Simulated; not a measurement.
The compound is CoTe2 (1T sheet).

The cell holds 3 atoms: 1 Co and 2 Te. Its edges and angles: a = 3.597 Å, b = 3.597 Å, c = 30.253 Å, α = 90.0°, β = 90.0°, γ = 120.0°. Vacuum lies along c.

```xyz
3
Lattice="2.5437 0.0000 -2.5437 -2.5437 2.5437 0.0000 17.4666 17.4666 17.4666" Properties=species:S:1:pos:R:3
Co    5.5502    5.5502    5.5502
Te    5.5197    8.0634    5.5197
Te    5.5807    5.5807    3.0370
```

The structure was relaxed with PBEsol. The structure was generated from a model, not taken from a measurement. The runs that relaxed it are not among those shown. The program's search for lower electronic states was switched off, so nothing shows that the state found is the lowest. Spin-orbit coupling is left out unless a run names it. PAW set soft_2, made with PBE.

A constrained-RPA run (non-magnetic PBEsol; Co d + anion p, bands v9 to c2, 6×6×1 mesh, medium accuracy) builds 11 functions on bands 9.0 eV wide, with 17.0 electrons in the window. The bare on-site interaction is 23.0 eV and the bare J 0.78 eV.

Q: Estimate U, U′ and J.

On the Co d shell, U = 7.49 eV (33 % of the bare value), U′ = 6.22 eV, J = 0.63 eV.

The parent state is non-magnetic and the interaction static (zero frequency); U depends on the window and the orbitals, so it belongs to this model alone. A window that holds the anion p bands defines a model with explicit ligands; its U belongs to that model and is not the U of DFT+U.

Measured cost: 10 min on 8 threads of Arm Neoverse V2, shared host (SCF and constrained RPA, PBEsol, CoTe2, 3 atoms, k-mesh 6×6×1, cutoff 420 eV, screening k-mesh 6×6×1).

[Paths, hosts, dates, memory and timing lines, banners, echoed tables and standing remarks are left out of the program output.]

[Logs are printed without paths, hosts, clocks, repeated set-up lines and the standing remarks that a program may print on its own settings, such as how far it seeks lower states.]

[Runs of the session that timed out or met a known fault of the program may be left out.]

[Hosts, paths, dates, database ids (printed as entryN), source tags and the programs' standing remarks are cut or masked in the printed files.]
